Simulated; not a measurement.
**Simulated STM of V monolayer on Mg(0001), started antiferromagnetic**

What would an STM show on V monolayer on Mg(0001), started antiferromagnetic at several biases?

Calculated with an electronic-structure code; plane-wave DFT, PBE, built-in PAW, in the first sound run; inputs show where later runs differ.

## 1. Set-up

The cell holds 10 atoms: 8 Mg and 2 V. Cell: a = 6.420 Å, b = 3.210 Å, c = 27.426 Å, α = 90.0°, β = 90.0°, γ = 60.0°. Vacuum lies along c.

## 2. Relaxation

The structure is relaxed first, because levels and dipoles at a surface follow the positions of the outer atoms.

The input, input.yaml:

```yaml
crystal:
  lattice:
    - [6.42, 0.0, 0.0]
    - [1.605, 2.7799415461, 0.0]
    - [0.0, 0.0, 27.42608]
  atoms:
    - { symbol: Mg, position: [0.0, 0.0, 0.3099239848] }
    - { symbol: Mg, position: [0.5, 0.0, 0.3099239848] }
    - { symbol: Mg, position: [0.33333333, 0.66666667, 0.4049619924] }
    - { symbol: Mg, position: [0.83333333, 0.66666667, 0.4049619924] }
    - { symbol: Mg, position: [0.0, 0.0, 0.5] }
    - { symbol: Mg, position: [0.5, 0.0, 0.5] }
    - { symbol: Mg, position: [0.33333333, 0.66666667, 0.5950380076] }
    - { symbol: Mg, position: [0.83333333, 0.66666667, 0.5950380076] }
    - { symbol: V, position: [0.0, 0.0, 0.6900760152], spin: 3.0 }
    - { symbol: V, position: [0.5, 0.0, 0.6900760152], spin: -3.0 }
magnetization:
  spin_polarized: true
kpoints:
  mp_grid: { grid: [5, 10, 1] }
hamiltonian:
  xc: pbe
scf:
  occupations: { method: fermi_dirac, width: 0.1 }
  convergence: { dr2_threshold: 1.0e-08 }
efield:
  axis: 3
  dipole_correction: true
  ramp_position: 0.97
  ramp_width: 0.06
relax:
  f_tol: 0.015
  max_steps: 90
  constraints: [{ sites: [0, 1, 2, 3] }]
output:
  write_potential: true
  write_density: true
  volumetric_format: npy
```

Launch:

```sh
$ dft run input.yaml --threads 4 --pin off --max-ram 6144MiB --backend cpu --events-out ev --progress --plain --runs-dir out
```

Numbers of over 12 decimals in the logs are rounded to 6 here.

The log of the run:

```text
Engine: dft, aarch64-unknown-linux-gnu
Pseudopotentials: kind: paw
Pseudopotential: Mg, paw, valence charge 10, recommended cutoff 420 eV (normal), Mg.paw
Pseudopotential: V, paw, valence charge 13, recommended cutoff 420 eV (normal), V.paw
Functional definition: PBE
  parameter kappa = 0.804
  parameter beta = 0.066725
  exchange = pbe_x(kappa = kappa, mu = beta*pi^2/3)
  correlation = pbe_c(beta = beta)
Crystal: 10 atoms, lattice volume = 489.479 Å³
Basis set: ecut = 420 eV, 9599 PW (Γ), exchange–correlation on 90×48×384 points (8 copies of the dense FFT grid, shifted against one another)
Bands: 68, of which v1, the nominal top of the filled ones, is band 53 counted from 1 (52 counted from 0)
Symmetry: 2 space group operations
k-points: 18 of 50 (time reversal used)
Non-local potential: Mg, projectors of the file, l = 0: 3, l = 1: 2, l = 2: 1
Non-local potential: V, projectors of the file, l = 0: 3, l = 1: 2, l = 2: 3, l = 3: 1
PAW form: soft (Blöchl's): semilocal exchange-correlation on the pseudo side does not see the compensation charge
PAW one-centre angular grid: Mg, 110 points (default); XC on 64 Gauss nodes
PAW one-centre angular grid: V, 590 points (default); XC on 64 Gauss nodes
Initial density: superposition of atomic densities (neutral atoms: chi_scale 0, normalization atom)
Starting moments: Σ|m| = 6 μB on 2 of 10 sites
Initial wavefunctions: pseudopotential atomic-orbital guess
Functional: x = pbe(κ = 0.804, μ = 0.219515), c = pbe(β = 0.066725)
SCF iter   1: F=—  HF=-21210.305974 eV  |F-HF|=—  |Δ(HF+E_count)|=         —  Δρ=1.02e-2 (↑1.02e-2 ↓1.02e-2)  dr2=3.71e1  dr2_m=2.05e-2  M=-0.000 μB ∫|m|=6.349 μB  β_m=0.30  ethr=3.10e-3  p=0.000 e·Å  D=5.36e-7 V/Å  ΔV_dip=-0.00 eV  dr2_dipole=2.20e1  V_vac-E_F(+/−)=5.21/5.21 eV  ⟨swp⟩=12.0  Hψ=13034  notcnv=0  defer=6
Mixer restart at iter 1: flushing history
efield: sawtooth ramp at fractional position 0.9700 (set: `efield.ramp_position`, or a place that a band, a saddle search or an elastic batch's reference lends), width 0.0600; the density the first Hamiltonian is built on has a dipole p = 0.000 e·Å; the dipole correction subtracts the counter field D = 5.36e-7 V/Å, which shifts the + side's vacuum level by -0.00 eV against the − side's; the planar-averaged density in the ramp window peaks in size at 1.5e-6 e/Å³
preconditioner: auto → LDOS  [metal: Δε(μ)=0.003 eV  Ē_g=4.034 eV  σ=0.100 eV  W_gap=0.01  n_scr=62 (ndim 8)  ℏωp=8.6 eV  f_vac=0.466  D(μ)=9.35/eV (n_scr^D=42)]
spin=Collinear: LDOS preconditioning applied to the charge; magnetization (m = ρ↑ − ρ↓) channel mixes plain (no charge-response kernel on spin).
SCF iter   2: F=—  HF=-21210.226263 eV  |F-HF|=—  |Δ(HF+E_count)|=   7.97e-2  Δρ=6.92e-3 (↑6.92e-3 ↓6.91e-3)  dr2=1.61e1  dr2_m=1.92e-2  M=0.001 μB ∫|m|=6.404 μB  β_m=0.60  ethr=3.10e-3  p=-0.028 e·Å  D=-1.02e-2 V/Å  ΔV_dip=0.28 eV  dr2_dipole=9.51e0  V_vac-E_F(+/−)=5.00/4.72 eV  ⟨swp⟩=2.1  Hψ=3232  notcnv=0  defer=18
density mixer auto → msr1: a metal under ldos (density of states about μ 1.71 of a free-electron gas's, 62 screened modes)
SCF iter   3: F=—  HF=-21210.346968 eV  |F-HF|=—  |Δ(HF+E_count)|=   1.21e-1  Δρ=1.69e-3 (↑1.69e-3 ↓1.69e-3)  dr2=6.65e-2  dr2_m=5.89e-3  M=0.001 μB ∫|m|=6.574 μB  β_m=0.79  ethr=3.10e-3  p=-0.078 e·Å  D=-2.90e-2 V/Å  ΔV_dip=0.79 eV  dr2_dipole=1.23e-2  V_vac-E_F(+/−)=4.43/3.64 eV  ⟨swp⟩=3.5  Hψ=4219  notcnv=0  defer=18
SCF iter   4: F=—  HF=-21210.387149 eV  |F-HF|=—  |Δ(HF+E_count)|=         —  Δρ=8.16e-4 (↑8.16e-4 ↓7.96e-4)  dr2=1.34e-2  dr2_m=2.18e-3  M=0.001 μB ∫|m|=6.713 μB  β_m=0.79  ethr=6.27e-5  p=-0.058 e·Å  D=-2.15e-2 V/Å  ΔV_dip=0.59 eV  dr2_dipole=6.46e-3  V_vac-E_F(+/−)=4.34/3.75 eV  ⟨swp⟩=2.9  Hψ=3853  notcnv=0  defer=4
SCF iter   5: F=—  HF=-21210.387993 eV  |F-HF|=—  |Δ(HF+E_count)|=   8.44e-4  Δρ=2.66e-4 (↑2.66e-4 ↓2.53e-4)  dr2=8.08e-4  dr2_m=1.13e-4  M=-0.000 μB ∫|m|=6.727 μB  β_m=0.77  ethr=1.26e-5  p=-0.055 e·Å  D=-2.05e-2 V/Å  ΔV_dip=0.56 eV  dr2_dipole=1.92e-5  V_vac-E_F(+/−)=4.29/3.73 eV  ⟨swp⟩=2.0  Hψ=3150  notcnv=0  defer=4
SCF iter   6: F=—  HF=-21210.388486 eV  |F-HF|=—  |Δ(HF+E_count)|=   4.93e-4  Δρ=2.27e-4 (↑2.27e-4 ↓2.17e-4)  dr2=3.00e-4  dr2_m=1.63e-4  M=0.000 μB ∫|m|=6.753 μB  β_m=0.81  ethr=7.62e-7  p=-0.053 e·Å  D=-1.97e-2 V/Å  ΔV_dip=0.54 eV  dr2_dipole=4.35e-5  V_vac-E_F(+/−)=4.28/3.74 eV  ⟨swp⟩=2.1  Hψ=4194  notcnv=0  defer=4
SCF iter   7: F=—  HF=-21210.388568 eV  |F-HF|=—  |Δ(HF+E_count)|=   8.22e-5  Δρ=5.25e-5 (↑5.25e-5 ↓5.20e-5)  dr2=9.32e-5  dr2_m=5.78e-6  M=0.000 μB ∫|m|=6.756 μB  β_m=0.70  ethr=2.83e-7  p=-0.053 e·Å  D=-1.95e-2 V/Å  ΔV_dip=0.53 eV  dr2_dipole=5.99e-6  V_vac-E_F(+/−)=4.27/3.74 eV  ⟨swp⟩=2.1  Hψ=3747  notcnv=0  defer=4
SCF iter   8: F=—  HF=-21210.388590 eV  |F-HF|=—  |Δ(HF+E_count)|=   2.20e-5  Δρ=1.79e-5 (↑1.79e-5 ↓1.73e-5)  dr2=6.30e-6  dr2_m=7.71e-7  M=-0.000 μB ∫|m|=6.760 μB  β_m=0.85  ethr=8.79e-8  p=-0.052 e·Å  D=-1.93e-2 V/Å  ΔV_dip=0.53 eV  dr2_dipole=5.64e-7  V_vac-E_F(+/−)=4.26/3.73 eV  ⟨swp⟩=2.0  Hψ=2878  notcnv=0  defer=4
SCF iter   9: F=—  HF=-21210.388596 eV  |F-HF|=—  |Δ(HF+E_count)|=   5.71e-6  Δρ=6.48e-6 (↑5.21e-6 ↓6.48e-6)  dr2=6.48e-7  dr2_m=7.01e-8  M=0.000 μB ∫|m|=6.762 μB  β_m=0.77  ethr=5.94e-9  p=-0.052 e·Å  D=-1.93e-2 V/Å  ΔV_dip=0.53 eV  dr2_dipole=7.97e-9  V_vac-E_F(+/−)=4.26/3.73 eV  ⟨swp⟩=2.3  Hψ=3157  notcnv=0  defer=4
SCF iter  10: F=—  HF=-21210.388596 eV  |F-HF|=—  |Δ(HF+E_count)|=   3.73e-7  Δρ=1.99e-6 (↑1.53e-6 ↓1.99e-6)  dr2=2.46e-8  dr2_m=1.18e-8  M=-0.000 μB ∫|m|=6.763 μB  β_m=0.76  ethr=6.12e-10  p=-0.052 e·Å  D=-1.92e-2 V/Å  ΔV_dip=0.53 eV  dr2_dipole=1.34e-9  V_vac-E_F(+/−)=4.26/3.73 eV  ⟨swp⟩=2.2  Hψ=3663  notcnv=0  defer=4
SCF iter  11: F=—  HF=-21210.388596 eV  |F-HF|=—  |Δ(HF+E_count)|=   2.29e-8  Δρ=6.89e-7 (↑6.89e-7 ↓5.48e-7)  dr2=4.75e-9  dr2_m=1.22e-9  M=0.000 μB ∫|m|=6.763 μB  β_m=0.88  ethr=2.32e-11  p=-0.052 e·Å  D=-1.92e-2 V/Å  ΔV_dip=0.53 eV  dr2_dipole=2.05e-9  V_vac-E_F(+/−)=4.26/3.73 eV  ⟨swp⟩=2.5  Hψ=3243  notcnv=0  defer=4
SCF iter  12: F=-21210.388596 eV  HF=-21210.388596 eV  |F-HF|=7.46e-10  |Δ(HF+E_count)|=   7.74e-9  Δρ=2.95e-7 (↑2.95e-7 ↓2.23e-7)  dr2=1.22e-9  dr2_m=1.37e-10  M=-0.000 μB ∫|m|=6.763 μB  ethr=4.49e-12  p=-0.052 e·Å  D=-1.92e-2 V/Å  ΔV_dip=0.53 eV  dr2_dipole=2.57e-10  V_vac-E_F(+/−)=4.26/3.73 eV  ⟨swp⟩=6.1  Hψ=13450  notcnv=0
SCF 1 converged in 12 iterations: F = -21210.388596 eV  dr2 = 1.22e-9
[...]
preconditioner: auto → LDOS  [metal: Δε(μ)=0.064 eV  Ē_g=4.007 eV  σ=0.100 eV  W_gap=0.16  n_scr=30 (ndim 8)  ℏωp=8.6 eV  f_vac=0.483  D(μ)=6.71/eV (n_scr^D=30)]
spin=Collinear: LDOS preconditioning applied to the charge; magnetization (m = ρ↑ − ρ↓) channel mixes plain (no charge-response kernel on spin).
SCF iter   2: F=—  HF=-21210.600325 eV  |F-HF|=—  |Δ(HF+E_count)|=   4.96e-4  Δρ=3.58e-4 (↑3.58e-4 ↓3.58e-4)  dr2=1.38e-4  dr2_m=5.54e-4  M=-0.000 μB ∫|m|=6.750 μB  β_m=0.65  ethr=3.04e-7  p=-0.043 e·Å  D=-1.59e-2 V/Å  ΔV_dip=0.44 eV  dr2_dipole=3.22e-6  V_vac-E_F(+/−)=4.18/3.75 eV  ⟨swp⟩=2.0  Hψ=3337  notcnv=0  defer=8
density mixer auto → msr1: a metal under ldos (density of states about μ 1.67 of a free-electron gas's, 62 screened modes)
SCF iter   3: F=—  HF=-21210.600775 eV  |F-HF|=—  |Δ(HF+E_count)|=   4.50e-4  Δρ=8.11e-5 (↑8.11e-5 ↓8.11e-5)  dr2=6.02e-5  dr2_m=2.75e-5  M=-0.000 μB ∫|m|=6.752 μB  β_m=0.81  ethr=1.30e-7  p=-0.043 e·Å  D=-1.59e-2 V/Å  ΔV_dip=0.44 eV  dr2_dipole=3.44e-5  V_vac-E_F(+/−)=4.18/3.74 eV  ⟨swp⟩=2.2  Hψ=4169  notcnv=0  defer=8
SCF iter   4: F=—  HF=-21210.600808 eV  |F-HF|=—  |Δ(HF+E_count)|=   3.20e-5  Δρ=1.79e-5 (↑1.79e-5 ↓1.79e-5)  dr2=2.73e-5  dr2_m=9.53e-7  M=0.000 μB ∫|m|=6.752 μB  β_m=0.85  ethr=5.68e-8  p=-0.043 e·Å  D=-1.59e-2 V/Å  ΔV_dip=0.44 eV  dr2_dipole=1.79e-5  V_vac-E_F(+/−)=4.18/3.74 eV  ⟨swp⟩=2.0  Hψ=2962  notcnv=0  defer=8
SCF iter   5: F=—  HF=-21210.600811 eV  |F-HF|=—  |Δ(HF+E_count)|=   3.49e-6  Δρ=1.41e-5 (↑1.41e-5 ↓1.41e-5)  dr2=1.48e-5  dr2_m=5.88e-7  M=0.000 μB ∫|m|=6.752 μB  β_m=0.85  ethr=2.57e-8  p=-0.043 e·Å  D=-1.59e-2 V/Å  ΔV_dip=0.44 eV  dr2_dipole=8.53e-6  V_vac-E_F(+/−)=4.18/3.74 eV  ⟨swp⟩=2.0  Hψ=2686  notcnv=0  defer=8
SCF iter   6: F=—  HF=-21210.600812 eV  |F-HF|=—  |Δ(HF+E_count)|=   9.39e-7  Δρ=3.45e-6 (↑3.44e-6 ↓3.45e-6)  dr2=5.46e-7  dr2_m=3.67e-8  M=0.000 μB ∫|m|=6.752 μB  β_m=0.93  ethr=1.39e-8  p=-0.043 e·Å  D=-1.59e-2 V/Å  ΔV_dip=0.44 eV  dr2_dipole=2.19e-7  V_vac-E_F(+/−)=4.18/3.75 eV  ⟨swp⟩=2.0  Hψ=2726  notcnv=0  defer=8
SCF iter   7: F=—  HF=-21210.600812 eV  |F-HF|=—  |Δ(HF+E_count)|=   2.09e-7  Δρ=1.08e-6 (↑1.08e-6 ↓1.05e-6)  dr2=6.21e-8  dr2_m=3.31e-9  M=-0.000 μB ∫|m|=6.752 μB  β_m=0.96  ethr=5.15e-10  p=-0.043 e·Å  D=-1.59e-2 V/Å  ΔV_dip=0.44 eV  dr2_dipole=3.08e-8  V_vac-E_F(+/−)=4.18/3.75 eV  ⟨swp⟩=2.2  Hψ=3161  notcnv=0  defer=8
SCF iter   8: F=—  HF=-21210.600812 eV  |F-HF|=—  |Δ(HF+E_count)|=   2.71e-8  Δρ=6.24e-7 (↑5.16e-7 ↓6.24e-7)  dr2=3.33e-8  dr2_m=2.66e-10  M=0.000 μB ∫|m|=6.752 μB  β_m=0.84  ethr=5.85e-11  p=-0.043 e·Å  D=-1.59e-2 V/Å  ΔV_dip=0.44 eV  dr2_dipole=1.84e-8  V_vac-E_F(+/−)=4.18/3.75 eV  ⟨swp⟩=2.4  Hψ=3045  notcnv=0  defer=8
SCF iter   9: F=-21210.600812 eV  HF=-21210.600812 eV  |F-HF|=7.71e-9  |Δ(HF+E_count)|=  2.44e-10  Δρ=5.46e-7 (↑2.75e-7 ↓5.46e-7)  dr2=7.90e-9  dr2_m=2.49e-10  M=0.000 μB ∫|m|=6.752 μB  ethr=9.43e-12  p=-0.043 e·Å  D=-1.59e-2 V/Å  ΔV_dip=0.44 eV  dr2_dipole=1.09e-9  V_vac-E_F(+/−)=4.18/3.75 eV  ⟨swp⟩=6.6  Hψ=12152  notcnv=0
SCF 5 converged in 9 iterations: F = -21210.600812 eV  dr2 = 7.90e-9
relax step   5: F+E_penalty+E_count = -21210.60081216 eV  Δ(F+E_penalty+E_count) = -5.086e-4 eV  max|allowed force component| = 1.359e-3 eV/Å  Δτ_max = 0.0153 Å  (9 SCF iters, accepted)
NSCF: frozen V_eff on 18 k-points
the band table was solved once a step of the walk had ended and its energy, with any forces and stress, was formed, with the checks that follow a solve (10637 applications of the Hamiltonian). They found nothing against the state; the energy, forces and stress were not computed again (output.eigenvalues in the input reference)
WARN: The output density's exchange-correlation potential varies sharply where the density is thin. Do not read a vacuum level from v_tot or v_xc, or from such a field of the output density. On a cell that repeats whose density bears no net charge and no dipole along the vacuum's axis use v_es (v_loc + v_h of the components); under efield.dipole_correction with no amplitude use v_es + v_field, which holds any externa [...]
SCF converged after 9 iterations
Magnetization: 0.0000 μB (53.0000 up, 53.0000 down)
Absolute magnetization: 6.7528 μB (∫|ρ↑−ρ↓|, with the PAW one-centre terms)
Spin contamination: 3.0730 ħ² per cell (⟨S²⟩ above its minimum at these occupations)
Per-site moments (μB) at R_I (Å): [(-0.0018526, 1.319268), (0.0018525, 1.319268), (0.00235564, 1.319268), (-0.00235573, 1.319268), (0.00213372, 1.324125), (-0.00213392, 1.324125), (-0.00703805, 1.201215), (0.0070375, 1.201215), (2.701997, 1.201215), (-2.701976, 1.201215)]
Free energy (F): -21210.600812 eV
Harris-Foulkes:  -21210.600812 eV  (|F-HF|=7.71e-9)
Internal energy: -21210.366704 eV  (E = F + TS)
E sigma→0 (E₀):  -21210.483758 eV
Entropy (-TS):   -0.234108 eV (-23.411 meV/atom)
Fermi energy:    0.896422 eV
Dipole field:    D = -0.015922 V/Å  (p = -0.043068 e·Å, saw-weighted, corrected)
Work function:   Φ+ = 4.1815 eV   Φ− = 3.7449 eV
Levels:          The Fermi level and band energies are counted from a zero that moves with the ramp; work functions are not
--- Per-component energies (eV) ---
  E_band       = -3929.102506
  E_kinetic    = 1256.624277
  E_local      = -89180.425124  (includes V_loc(G=0)·N_el)
  E_nonlocal   = 686.434131
  E_hartree    = 42275.398682
  E_xc         = -478.692539
  E_vxc        = -611.023896  (∫ρ·V_xc dr)
  E_paw        = -4572.503629  (= ΣΔE_a)
  E_vpaw       = -631.933167  (= ΣTr[D̂ρ^β])
  E_aug_tail   = 0.000501  (compensation charges beyond the density's cutoff)
  E_efield     = 0.000343  (sawtooth field / dipole correction)
  E_vefield    = 0.429176  (∫n·V_field dr)
  E_ewald      = 28802.796653
  E_smearing   = -0.234108  (= −TS)
  E_closure    = 0.000000  (closes the sum)
  Σ components = -21210.600812   (vs F -21210.600812, Δ=0.00e0)
--- Forces (eV/Å), atoms counted from 1 ---
  atom   1  Mg     0.00024751    -0.00014290    -0.05625393
  atom   2  Mg     0.00024740    -0.00014284    -0.05625391
  atom   3  Mg    -0.00056546     0.00032647     0.05712985
  atom   4  Mg    -0.00056520     0.00032632     0.05713001
  atom   5  Mg    -0.00007920     0.00004573    -0.00032745
  atom   6  Mg    -0.00007928     0.00004577    -0.00032743
  atom   7  Mg     0.00100951    -0.00058284    -0.00135901
  atom   8  Mg     0.00101534    -0.00058621    -0.00135409
  atom   9  V     -0.00061767     0.00035661     0.00079391
  atom  10  V     -0.00062290     0.00035963     0.00079686
  max |Σ_I F_I| component: 2.52e-5 eV/Å
--- Band table (eV; the first three rows and the last of 36) ---
  k-point 0 ↑: bands = [... 49 lower, -0.2703, 0.0263, 0.1639, 0.6573, 1.0509, 1.0959, 1.1338, 1.1947, ... 11 higher]
  k-point 1 ↑: bands = [... 49 lower, -0.0676, 0.1965, 0.4219, 0.6968, 0.8266, 1.1104, 1.2086, 1.5161, ... 11 higher]
  k-point 2 ↑: bands = [... 49 lower, 0.2542, 0.3951, 0.4783, 0.5895, 1.0638, 1.3774, 1.6211, 2.1531, ... 11 higher]
  k-point 17 ↓: bands = [... 49 lower, 0.0083, 0.2383, 0.4347, 0.5949, 0.8042, 1.0657, 1.4571, 1.7866, ... 11 higher]
--- Relaxed structure (5 steps of the walk, 5 accepted, 0 SCFs on fresh bases) ---
  F+E_penalty+E_count = -21210.60081216 eV   max|allowed force component| = 1.359e-3 eV/Å
  atoms:
    - { symbol: Mg, position: [0.0, 0.0, 0.309924] }
    - { symbol: Mg, position: [0.5, 0, 0.309924] }
    - { symbol: Mg, position: [0.33333333, 0.66666667, 0.404962] }
    - { symbol: Mg, position: [0.83333333, 0.66666667, 0.404962] }
    - { symbol: Mg, position: [-0.000442283, 0.000442283, 0.501596] }
    - { symbol: Mg, position: [0.499558, 0.000442232, 0.501596] }
    - { symbol: Mg, position: [0.331338, 0.668662, 0.597528] }
    - { symbol: Mg, position: [0.831338, 0.668662, 0.597528] }
    - { symbol: V, position: [0.00645573, -0.00645573, 0.680811] }
    - { symbol: V, position: [0.506455, -0.00645471, 0.680811] }
```

Wall time 2.6 min (4 threads of Arm Neoverse V2, shared host); peak memory 1.6 GiB.

Relaxation path:

```tsv
step	energy less that of the first step (eV)	largest force component (eV/Å)
1	0.0000	0.5663
2	-0.2069	0.1078
3	-0.2117	0.0395
4	-0.2117	0.0188
5	-0.2122	0.0014
```

Forces are held to the 2 operations that the run works with; a distortion that breaks them can't arise in this run.

The atoms that moved most (Å):

```tsv
atom	dx	dy	dz	length
V10	0.031	-0.018	-0.254	0.257
V9	0.031	-0.018	-0.254	0.257
Mg8	-0.010	0.006	0.068	0.069
Mg7	-0.010	0.006	0.068	0.069
Mg5	-0.002	0.001	0.044	0.044
Mg6	-0.002	0.001	0.044	0.044
```

Numbers from this step:

* energy at zero smearing: -21210.4838 eV
* work function, upper face: 4.182 eV
* work function, lower face: 3.745 eV
* dipole along the normal: -0.04307 e·Å
* step between the vacuum levels: 0.4367 eV

Site moment by atom:

```tsv
atom	site moment (μB)
Mg1	0.00
Mg2	0.00
Mg3	0.00
Mg4	0.00
Mg5	0.00
Mg6	0.00
Mg7	-0.01
Mg8	0.01
V9	2.70
V10	-2.70
```

The relaxation took 5 steps and lowered the energy by 0.21 eV; the largest force on the free atoms ends at 0.0014 eV/Å.

The work function of the upper face is 4.18 eV.

(Part 1 of 3 ends here.)

[Logs are printed without paths, hosts, clocks, repeated set-up lines and the standing remarks that a program may print on its own settings, such as how far it seeks lower states.]

[Hosts, paths, dates, database ids (printed as entryN), source tags and the programs' standing remarks are cut or masked in the printed files.]
